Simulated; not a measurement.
# SrSe4S (built on the sites of a database entry of SrSO4): phonons and vibrational spectra

How does SrSe4S (built on the sites of a database entry of SrSO4) vibrate, and is this structure a minimum?

Main program and level: unnamed code; DFT PBE, scalar-relativistic, plane waves, norm-conserving pseudopotentials.

The structure was built from a prototype and need not be the compound's stable phase.

## Step 1: The structure

The structure is cubic, space group F-43m (No. 216). Conventional cell: a = 8.178 Å, b = 8.178 Å, c = 8.178 Å, α = 90.00°, β = 90.00°, γ = 90.00°. Nearest to Sr lie 12 Se at 3.41 Å. Nearest to S lie 4 Se at 1.68 Å. Nearest to Se lie 1 S at 1.68 Å and 3 Se at 2.75 Å and 3 Sr at 3.41 Å. Farther neighbours and most contacts between anions are not listed.

## Step 2: Coarse relaxation

The start is far from rest, so a relaxation with loose tolerances brings it close first.

Contents of input.yaml:

```yaml
crystal:
  lattice:
    - [0.0, 4.0888, 4.0888]
    - [4.0888, 0.0, 4.0888]
    - [4.0888, 4.0888, 0.0]
  atoms:
    - { symbol: Sr, position: [0.5, 0.5, 0.5] }
    - { symbol: S, position: [0.0, 0.0, 0.0] }
    - { symbol: Se, position: [0.881057, 0.881057, 0.881057] }
    - { symbol: Se, position: [0.356829, 0.881057, 0.881057] }
    - { symbol: Se, position: [0.881057, 0.356829, 0.881057] }
    - { symbol: Se, position: [0.881057, 0.881057, 0.356829] }
kpoints:
  mp_grid: { grid: [4, 4, 4] }
hamiltonian:
  xc: pbe
  pseudopotentials: { kind: nc }
scf:
  occupations: { method: gaussian, width: 0.1 }
output:
  forces: true
  stress: true
  eigenvalues: true
relax:
  adjacent_minimum: "off"
  f_tol: 0.05
  max_steps: 80
  cell: { stress_tol: 0.5 }
```

The run is started by

```bash
$ dft run input.yaml --threads 8 --pin off --max-ram 14336MiB --backend cpu --events-out ev --progress --plain --runs-dir out
```

Numbers of over 12 decimals in the logs are rounded to 6 here.

Log:

```text
The last accepted step is kept in <dir> (removed where the run ends without a failure and the disk answers)
Engine: dft, x86_64-unknown-linux-gnu
Pseudopotentials: kind: nc
Pseudopotential: Sr, nc, valence charge 10, recommended cutoff 925.187132 eV (normal), Sr.nc.paw (PseudoDojo's, or run here from an input of PseudoDojo's: the run reads no file of this project's for it)
[...]
- [0, 4.757387, 4.757387]
    - [4.757387, 0, 4.757387]
    - [4.757387, 4.757387, 0]
  atoms:
    - { symbol: Sr, position: [0.500000, 0.5, 0.5] }
    - { symbol: S, position: [4.065846534788789e-19, -5.921993865888014e-19, -9.987840400676807e-19] }
    - { symbol: Se, position: [0.863636, 0.863636, 0.863636] }
    - { symbol: Se, position: [0.409091, 0.863636, 0.863636] }
    - { symbol: Se, position: [0.863636, 0.409091, 0.863636] }
    - { symbol: Se, position: [0.863636, 0.863636, 0.409091] }
[key lines of the parts left out:]
SCF converged after 6 iterations
Free energy (F): -14427.578255 eV
Fermi energy:    5.052444 eV
P = ⅓ Tr σ = 0.1326 GPa (1.326 kbar)
```

Wall time 12 s (8 threads of AMD EPYC 9R45 (Zen 5), shared host); peak memory 1.9 GiB; 81 s of CPU time.

Relaxation path:

| step | energy less that of the first step (eV) | largest force component (eV/Å) | pressure (GPa) | volume (Å³) |
| --- | --- | --- | --- | --- |
| 1 | 0.0000 | 14.7332 | 77.58 | 136.72 |
| 2 | -14.0928 | 2.8444 | 31.77 | 147.01 |
| 3 | -17.1490 | 1.6976 | 14.30 | 169.12 |
| 4 | -18.3048 | 0.7130 | 0.28 | 190.49 |
| 5 | -18.4177 | 0.3352 | -0.01 | 190.05 |
| 6 | -18.4492 | 0.0021 | -0.03 | 189.54 |
| 7* | -18.8892 | 0.0022 | 5.43 | 189.54 |
| 8 | -19.2303 | 0.0239 | 1.67 | 205.46 |
| 9 | -19.2395 | 0.0580 | -1.24 | 223.70 |
| 10 | -19.2785 | 0.0185 | -0.03 | 215.35 |
| 11* | -19.2876 | 0.0185 | 0.13 | 215.35 |

Relaxation steps marked * repeat the geometry before them on a plane-wave basis chosen anew for their cell, so energy and pressure can jump there.

Forces are held to the 24 operations that the run works with; a distortion that breaks them can't arise in this run.

| cell as run | before | after | change |
| --- | --- | --- | --- |
| a (Å) | 5.782 | 6.728 | +16.4 % |
| b (Å) | 5.782 | 6.728 | +16.4 % |
| c (Å) | 5.782 | 6.728 | +16.4 % |
| volume (Å³/atom) | 22.79 | 35.89 | +57.5 % |

The atoms that moved most (Å, as changes of fractional coordinates times the final cell):

| atom | dx | dy | dz | length |
| --- | --- | --- | --- | --- |
| Se3 | -0.166 | -0.166 | -0.166 | 0.287 |
| Se5 | 0.166 | -0.166 | 0.166 | 0.287 |
| Se6 | 0.166 | 0.166 | -0.166 | 0.287 |
| Se4 | -0.166 | 0.166 | 0.166 | 0.287 |

Final coordinates:

```xyz
6
Lattice="0.0000 4.7574 4.7574 4.7574 0.0000 4.7574 4.7574 4.7574 0.0000" Properties=species:S:1:pos:R:3 pbc="T T T"
Sr    4.7574    4.7574    4.7574
S     0.0000    0.0000    0.0000
Se    8.2173    8.2173    8.2173
Se    8.2173    6.0549    6.0549
Se    6.0549    8.2173    6.0549
Se    6.0549    6.0549    8.2173
```

This step gave:

| Quantity | Value |
| --- | --- |
| pressure | 0.1326 GPa |
| volume per atom | 35.89 Å³ |
| gap on the k-mesh | 0 eV |

In this step the volume went from 22.79 to 35.89 Å³/atom.

## Step 3: Relaxation

Harmonic phonons are second derivatives at a point where the forces vanish, and they are wanted at zero stress, so atoms and cell are relaxed first.

Contents of input.yaml:

```yaml
crystal:
  lattice:
    - [0.0, 4.7573865845, 4.7573865845]
    - [4.7573865845, 0.0, 4.7573865845]
    - [4.7573865845, 4.7573865845, 0.0]
  atoms:
    - { symbol: Sr, position: [0.5, 0.5, 0.5] }
    - { symbol: S, position: [0.0, 0.0, 0.0] }
    - { symbol: Se, position: [0.8636362958, 0.8636362958, 0.8636362958] }
    - { symbol: Se, position: [0.4090911127, 0.8636362958, 0.8636362958] }
    - { symbol: Se, position: [0.8636362958, 0.4090911127, 0.8636362958] }
    - { symbol: Se, position: [0.8636362958, 0.8636362958, 0.4090911127] }
kpoints:
  mp_grid: { grid: [8, 8, 8] }
hamiltonian:
  xc: pbe
  pseudopotentials: { kind: nc }
scf:
  occupations: { method: gaussian, width: 0.1 }
output:
  forces: true
  stress: true
  eigenvalues: true
  write_density: true
  write_potential: true
  elf: true
  volumetric_format: npy
relax:
  adjacent_minimum: "off"
  f_tol: 0.005
  max_steps: 80
  cell: { stress_tol: 0.05 }
```

Log:

```text
[...]
Crystal: 6 atoms, lattice volume = 215.345 Å³
Basis set: ecut = 1170.089609 eV, 19603 PW (Γ), exchange–correlation on 160×160×160 points (8 copies of the dense FFT grid, shifted against one another)
Bands: 48, of which v1, the nominal top of the filled ones, is band 40 counted from 1 (39 counted from 0)
Symmetry: 24 space group operations
[...]
k-points: 29 of 512 (time reversal used)
[...]
SCF iter   1: F=—  HF=-14429.542866 eV  |F-HF|=—  |Δ(HF+E_count)|=         —  Δρ=3.65e-2  dr2=6.98e0  ethr=3.10e-3  ⟨swp⟩=8.5  Hψ=6401  notcnv=0
[...]
SCF iter   8: F=-14427.560425 eV  HF=-14427.560425 eV  |F-HF|=8.57e-10  |Δ(HF+E_count)|=   7.27e-8  Δρ=1.14e-6  dr2=1.90e-9  ethr=1.25e-10  ⟨swp⟩=11.1  Hψ=10171  notcnv=0
SCF 1 converged in 8 iterations: F = -14427.560425 eV  dr2 = 1.90e-9
relax step   1: F+E_penalty+E_count = -14427.56042514 eV  Δ(F+E_penalty+E_count) = +0.000e0 eV  max|allowed force component| = 7.826e-2 eV/Å  Δτ_max = 0.0000 Å  P = +0.167 GPa  Ω = 215.345 Å³  (8 SCF iters, dr2 threshold 1.00e-7 eV, accepted)
Crystal: 6 atoms, lattice volume = 214.607 Å³
Basis set: ecut = 1170.089609 eV, 19579 PW (Γ), exchange–correlation on 160×160×160 points (8 copies of the dense FFT grid, shifted against one another)
[...]
SCF iter   4: F=-14427.563445 eV  HF=-14427.563445 eV  |F-HF|=1.06e-8  |Δ(HF+E_count)|=   1.28e-6  Δρ=1.04e-5  dr2=1.54e-7  ethr=4.78e-10  ⟨swp⟩=14.1  Hψ=13016  notcnv=0
SCF 2 converged in 4 iterations: F = -14427.563445 eV  dr2 = 1.54e-7
relax step   2: F+E_penalty+E_count = -14427.56344489 eV  Δ(F+E_penalty+E_count) = -3.020e-3 eV  max|allowed force component| = 3.017e-2 eV/Å  Δτ_max = 0.0102 Å  P = +0.199 GPa  Ω = 214.607 Å³  energy of the carried Pulay correction = +2.692e-5 eV  (4 SCF iters, dr2 threshold 3.83e-7 eV, accepted)
Crystal: 6 atoms, lattice volume = 215.469 Å³
[...]
SCF iter   4: F=-14427.564523 eV  HF=-14427.564523 eV  |F-HF|=7.58e-9  |Δ(HF+E_count)|=   5.01e-7  Δρ=5.59e-6  dr2=5.15e-8  ethr=1.24e-10  ⟨swp⟩=13.8  Hψ=12562  notcnv=0
SCF 3 converged in 4 iterations: F = -14427.564523 eV  dr2 = 5.15e-8
relax step   3: F+E_penalty+E_count = -14427.56452293 eV  Δ(F+E_penalty+E_count) = -1.078e-3 eV  max|allowed force component| = 3.174e-3 eV/Å  Δτ_max = 0.0041 Å  P = +0.037 GPa  Ω = 215.469 Å³  energy of the carried Pulay correction = -4.524e-6 eV  (4 SCF iters, dr2 threshold 9.91e-8 eV, accepted)
[...]
SCF iter   1: F=—  HF=-14427.563934 eV  |F-HF|=—  |Δ(HF+E_count)|=         —  Δρ=9.95e-6  dr2=7.57e-8  ethr=1.28e-6  ⟨swp⟩=4.2  Hψ=10716  notcnv=0
eigensolver tolerance schedule: the retry pair's looser diagonalisation over-reported the residual by 13531.78 of it (diagonalisation noise at an unbounded share of the residual, at the tolerance the schedule requests for it); recorded, not acted on — ethr = c·dr2/N_el stays at c = 1.0e-1
[...]
SCF iter   2: F=—  HF=-14427.564527 eV  |F-HF|=—  |Δ(HF+E_count)|=   5.94e-4  Δρ=7.77e-6  dr2=3.11e-8  ethr=9.46e-11  ⟨swp⟩=4.1  Hψ=3997  notcnv=0
[...]
SCF iter   5: F=-14427.564527 eV  HF=-14427.564527 eV  |F-HF|=1.09e-11  |Δ(HF+E_count)|=  9.28e-11  Δρ=1.26e-7  dr2=1.05e-11  ethr=1.00e-12  ⟨swp⟩=11.8  Hψ=8840  notcnv=0
SCF 4 converged in 5 iterations: F = -14427.564527 eV  dr2 = 1.05e-11
relax step   4: F+E_penalty+E_count = -14427.56452727 eV  Δ(F+E_penalty+E_count) = -4.344e-6 eV  max|allowed force component| = 3.198e-3 eV/Å  Δτ_max = 0.0000 Å  P = +0.037 GPa  Ω = 215.469 Å³  stress off target by 3.71e-2 GPa  SCF on the basis re-selected at this cell (its energy is not comparable with the rows above)  (5 SCF iters)
[...]
WARN: The input density's exchange-correlation potential varies sharply where the density is thin. Do not read a vacuum level from v_tot or v_xc, or from such a field of the output density. On a cell that repeats whose density bears no net charge and no dipole along the vacuum's axis use v_es (v_loc + v_h of the components); under efield.dipole_correction with no amplitude use v_es + v_field, which holds any external [...]
SCF converged after 5 iterations
Free energy (F): -14427.564527 eV
[...]
Internal energy: -14427.540106 eV  (E = F + TS)
E sigma→0 (E₀):  -14427.552317 eV
Entropy (-TS):   -0.024421 eV (-4.070 meV/atom)
Fermi energy:    5.085282 eV
[...]
--- Forces (eV/Å), atoms counted from 1 ---
  atom   1  Sr    -0.00000000    -0.00000000    -0.00000000
  atom   2  S     -0.00000000    -0.00000000    -0.00000000
  atom   3  Se    -0.00319794    -0.00319794    -0.00319794
  atom   4  Se    -0.00319794     0.00319794     0.00319794
  atom   5  Se     0.00319794    -0.00319794     0.00319794
  atom   6  Se     0.00319794     0.00319794    -0.00319794
  max |Σ_I F_I| component: 2.17e-16 eV/Å
--- Stress (GPa, compression-positive) ---
        0.037104      -0.000000      -0.000000
       -0.000000       0.037104       0.000000
       -0.000000       0.000000       0.037104
  P = ⅓ Tr σ = 0.0371 GPa (0.371 kbar)
--- Band table (eV; the first three rows and the last of 29) ---
  k-point 0: bands = [... 36 lower, 3.6081, 3.6081, 5.2833, 5.2833, 5.2833, 6.2437, 6.9594, 6.9594, ... 4 higher]
  k-point 1: bands = [... 36 lower, 3.5464, 3.7920, 5.0768, 5.0768, 5.2858, 6.4286, 7.0866, 7.1455, ... 4 higher]
  k-point 2: bands = [... 36 lower, 3.3497, 4.1347, 4.7299, 4.7299, 5.2920, 6.6419, 7.4526, 7.4526, ... 4 higher]
  k-point 28: bands = [... 36 lower, 3.3303, 4.0285, 4.0953, 4.1580, 6.4079, 6.7774, 7.4390, 8.0045, ... 4 higher]
--- Relaxed structure (3 steps of the walk, 3 accepted, 1 SCFs on fresh bases) ---
[...]
cell:  # Å, volume = 215.4695 Å³
    - [0, 4.758301, 4.758301]
    - [4.758301, 0, 4.758301]
    - [4.758301, 4.758301, 0]
  atoms:
    - { symbol: Sr, position: [0.5, 0.5, 0.5] }
    - { symbol: S, position: [1.2154596499913454e-19, 0, 0] }
    - { symbol: Se, position: [0.862767, 0.862767, 0.862767] }
    - { symbol: Se, position: [0.411700, 0.862767, 0.862767] }
    - { symbol: Se, position: [0.862767, 0.411700, 0.862767] }
    - { symbol: Se, position: [0.862767, 0.862767, 0.411700] }
```

The job ended after 19 s (8 threads; peak memory 2.5 GiB).

Relaxation path:

| step | energy less that of the first step (eV) | largest force component (eV/Å) | pressure (GPa) | volume (Å³) |
| --- | --- | --- | --- | --- |
| 1 | 0.0000 | 0.0783 | 0.17 | 215.35 |
| 2 | -0.0030 | 0.0302 | 0.20 | 214.61 |
| 3 | -0.0041 | 0.0032 | 0.04 | 215.47 |
| 4* | -0.0041 | 0.0032 | 0.04 | 215.47 |

Relaxation steps marked * repeat the geometry before them on a plane-wave basis chosen anew for their cell, so energy and pressure can jump there.

Forces are held to the 24 operations that the run works with; a distortion that breaks them can't arise in this run.

| conventional cell, symmetrised | before | after | change |
| --- | --- | --- | --- |
| a (Å) | 9.515 | 9.517 | +0.0 % |
| b (Å) | 9.515 | 9.517 | +0.0 % |
| c (Å) | 9.515 | 9.517 | +0.0 % |
| volume (Å³/atom) | 35.89 | 35.91 | +0.1 % |

The atoms that moved most (Å, as changes of fractional coordinates times the final cell):

| atom | dx | dy | dz | length |
| --- | --- | --- | --- | --- |
| Se3 | -0.008 | -0.008 | -0.008 | 0.014 |
| Se6 | 0.008 | 0.008 | -0.008 | 0.014 |
| Se5 | 0.008 | -0.008 | 0.008 | 0.014 |
| Se4 | -0.008 | 0.008 | 0.008 | 0.014 |

Final coordinates:

```xyz
6
Lattice="0.0000 4.7583 4.7583 4.7583 0.0000 4.7583 4.7583 4.7583 0.0000" Properties=species:S:1:pos:R:3 pbc="T T T"
Sr    4.7583    4.7583    4.7583
S     0.0000    0.0000    0.0000
Se    8.2106    8.2106    8.2106
Se    8.2106    6.0643    6.0643
Se    6.0643    8.2106    6.0643
Se    6.0643    6.0643    8.2106
```

Numbers from this step:

```yaml
pressure: 0.03710 GPa
volume_per_atom: 35.91 Å³
```

Valence density in the ac plane of the cell as run, not the conventional one, at fractional y = 0.863, with atoms of Se within 0.2 Å of it. It is the smooth field of the valence electrons, not physical close to the nuclei.

Values in e/Å³, 10 rows by 16 columns, each cell a mean:
```
 1  1  0  0  1  6  9  5  1  0  0  1  5  9  6  1
 1  0  0  0  0  4  9 12  4  0  0  0  3  9 11  6
 1  0  0  0  0  0  1  3  1  0  0  0  0  1  2  2
 0  0  0  0  0  0  0  0  0  0  0  0  0  0  0  0
 0  0  0  0  0  0  0  0  0  0  0  1  2  3  1  0
 0  0  0  0  0  0  0  0  0  0  0  1  6 11  9  3
 1  0  0  0  0  0  0  0  0  0  0  0  1  5  9  5
 0  0  0  0  0  0  0  0  0  0  0  0  0  0  1  1
 1  0  0  0  0  0  0  0  0  0  0  0  0  0  0  1
 1  1  1  0  0  1  0  0  0  0  0  0  1  1  0  1
```
Columns run along a (6.7 Å), rows up along c (6.7 Å). Atoms in or near the plane, at fractional coordinates: Se at (0.86, 0.86), Se at (0.41, 0.86), Se at (0.86, 0.41).

ELF in the ac plane of the cell as run, not the conventional one, at fractional y = 0.863, with atoms of Se within 0.2 Å of it. It is the smooth field of the valence electrons, not physical close to the nuclei.

Values, 10 rows by 16 columns, each cell a mean:
```
0.60 0.63 0.62 0.55 0.35 0.33 0.30 0.42 0.57 0.32 0.43 0.58 0.31 0.32 0.32 0.44
0.49 0.40 0.23 0.28 0.47 0.37 0.23 0.32 0.32 0.49 0.27 0.42 0.37 0.27 0.25 0.34
0.71 0.68 0.29 0.10 0.32 0.67 0.60 0.48 0.40 0.52 0.28 0.18 0.33 0.41 0.42 0.42
0.59 0.62 0.44 0.13 0.08 0.31 0.59 0.64 0.52 0.32 0.24 0.30 0.33 0.32 0.34 0.45
0.29 0.16 0.14 0.08 0.03 0.04 0.10 0.13 0.12 0.21 0.50 0.59 0.34 0.39 0.45 0.50
0.75 0.57 0.23 0.05 0.01 0.01 0.01 0.02 0.06 0.30 0.69 0.70 0.38 0.26 0.26 0.41
0.57 0.72 0.45 0.14 0.03 0.01 0.01 0.01 0.02 0.11 0.38 0.64 0.59 0.37 0.31 0.29
0.52 0.40 0.20 0.08 0.07 0.08 0.05 0.02 0.04 0.08 0.09 0.13 0.25 0.38 0.45 0.48
0.72 0.58 0.31 0.17 0.31 0.49 0.45 0.19 0.09 0.27 0.49 0.42 0.26 0.22 0.45 0.68
0.76 0.76 0.68 0.48 0.53 0.62 0.73 0.68 0.28 0.24 0.67 0.80 0.62 0.47 0.49 0.67
```
Columns run along a (6.7 Å), rows up along c (6.7 Å). Atoms in or near the plane, at fractional coordinates: Se at (0.86, 0.86), Se at (0.41, 0.86), Se at (0.86, 0.41).

Electrostatic potential energy in the ac plane of the cell as run, not the conventional one, at fractional y = 0.863, with atoms of Se within 0.2 Å of it. With pseudopotentials it is smooth inside the atoms' cores, unlike the true potential.

Ten even steps from '0' (-96 eV) to '9' (9 eV), each cell a mean:
```
9889974368999863478
9999972015899851027
8999984002799972004
8999997312699985213
8999999865799998756
9999999998999999988
9999999999999999999
9999999999999999999
9999999999999976789
9999999999999852258
9999999999999961016
8999999999999983003
8999999999999997424
8999999999999999877
9999999999999999999
9999999999999999999
8899999999999999998
7789999999999999998
8789988899999988899
```
Columns run along a (6.7 Å; values clipped at the 3rd and 97th percentile), rows up along c (6.7 Å). Atoms in or near the plane, at fractional coordinates: Se at (0.86, 0.86), Se at (0.41, 0.86), Se at (0.86, 0.41).

In this step the volume went from 35.89 to 35.91 Å³/atom.

## Step 4: Tight relaxation

Phonons need a cell at rest on their own settings, so the relaxation is repeated with tight tolerances on forces and stress, using the mesh and the filling of the phonon run that follows.

Contents of input.yaml:

```yaml
crystal:
  lattice:
    - [0.0, 4.7583012261, 4.7583012261]
    - [4.7583012261, 0.0, 4.7583012261]
    - [4.7583012261, 4.7583012261, 0.0]
  atoms:
    - { symbol: Sr, position: [0.5, 0.5, 0.5] }
    - { symbol: S, position: [0.0, 0.0, 0.0] }
    - { symbol: Se, position: [0.8627665037, 0.8627665037, 0.8627665037] }
    - { symbol: Se, position: [0.411700489, 0.8627665037, 0.8627665037] }
    - { symbol: Se, position: [0.8627665037, 0.411700489, 0.8627665037] }
    - { symbol: Se, position: [0.8627665037, 0.8627665037, 0.411700489] }
kpoints:
  mp_grid: { grid: [8, 8, 8] }
hamiltonian:
  xc: pbe
  pseudopotentials: { kind: nc }
scf:
  occupations: { method: methfessel_paxton, width: 0.2 }
output:
  forces: true
  stress: true
  eigenvalues: true
relax:
  adjacent_minimum: "off"
  f_tol: 0.001
  max_steps: 60
  cell: { stress_tol: 0.01 }
```

Log:

```text
[...]
Crystal: 6 atoms, lattice volume = 215.469 Å³
Basis set: ecut = 1170.089609 eV, 19603 PW (Γ), exchange–correlation on 160×160×160 points (8 copies of the dense FFT grid, shifted against one another)
Bands: 48, of which v1, the nominal top of the filled ones, is band 40 counted from 1 (39 counted from 0)
Symmetry: 24 space group operations
[...]
cell:  # Å, volume = 215.6455 Å³
    - [0, 4.759597, 4.759597]
    - [4.759597, 0, 4.759597]
    - [4.759597, 4.759597, 0]
  atoms:
    - { symbol: Sr, position: [0.5, 0.5, 0.5] }
    - { symbol: S, position: [0, 0, 0] }
    - { symbol: Se, position: [0.862803, 0.862803, 0.862803] }
    - { symbol: Se, position: [0.411592, 0.862803, 0.862803] }
    - { symbol: Se, position: [0.862803, 0.411592, 0.862803] }
    - { symbol: Se, position: [0.862803, 0.862803, 0.411592] }
[key lines of the parts left out:]
SCF converged after 7 iterations
Free energy (F): -14427.555051 eV
Fermi energy:    5.063846 eV
P = ⅓ Tr σ = 0.0013 GPa (0.013 kbar)
```

It took 18 s on 8 threads; peak memory 2.5 GiB.

Little changed from the start: no atom moved by 0.005 Å and no cell edge by 0.1 %.

This step gave:

```
pressure        : 0.001272 GPa
volume per atom : 35.94 Å³
```

The largest force component left is 0.30 meV/Å and the pressure is 0.001 GPa, within the tolerances set. The cell now holds 35.94 Å³/atom.

(Part 1 of 2 ends here.)

[Logs are printed without paths, hosts, clocks, repeated set-up lines and the standing remarks that a program may print on its own settings, such as how far it seeks lower states.]

[Hosts, paths, dates, database ids (printed as entryN), source tags and the programs' standing remarks are cut or masked in the printed files.]
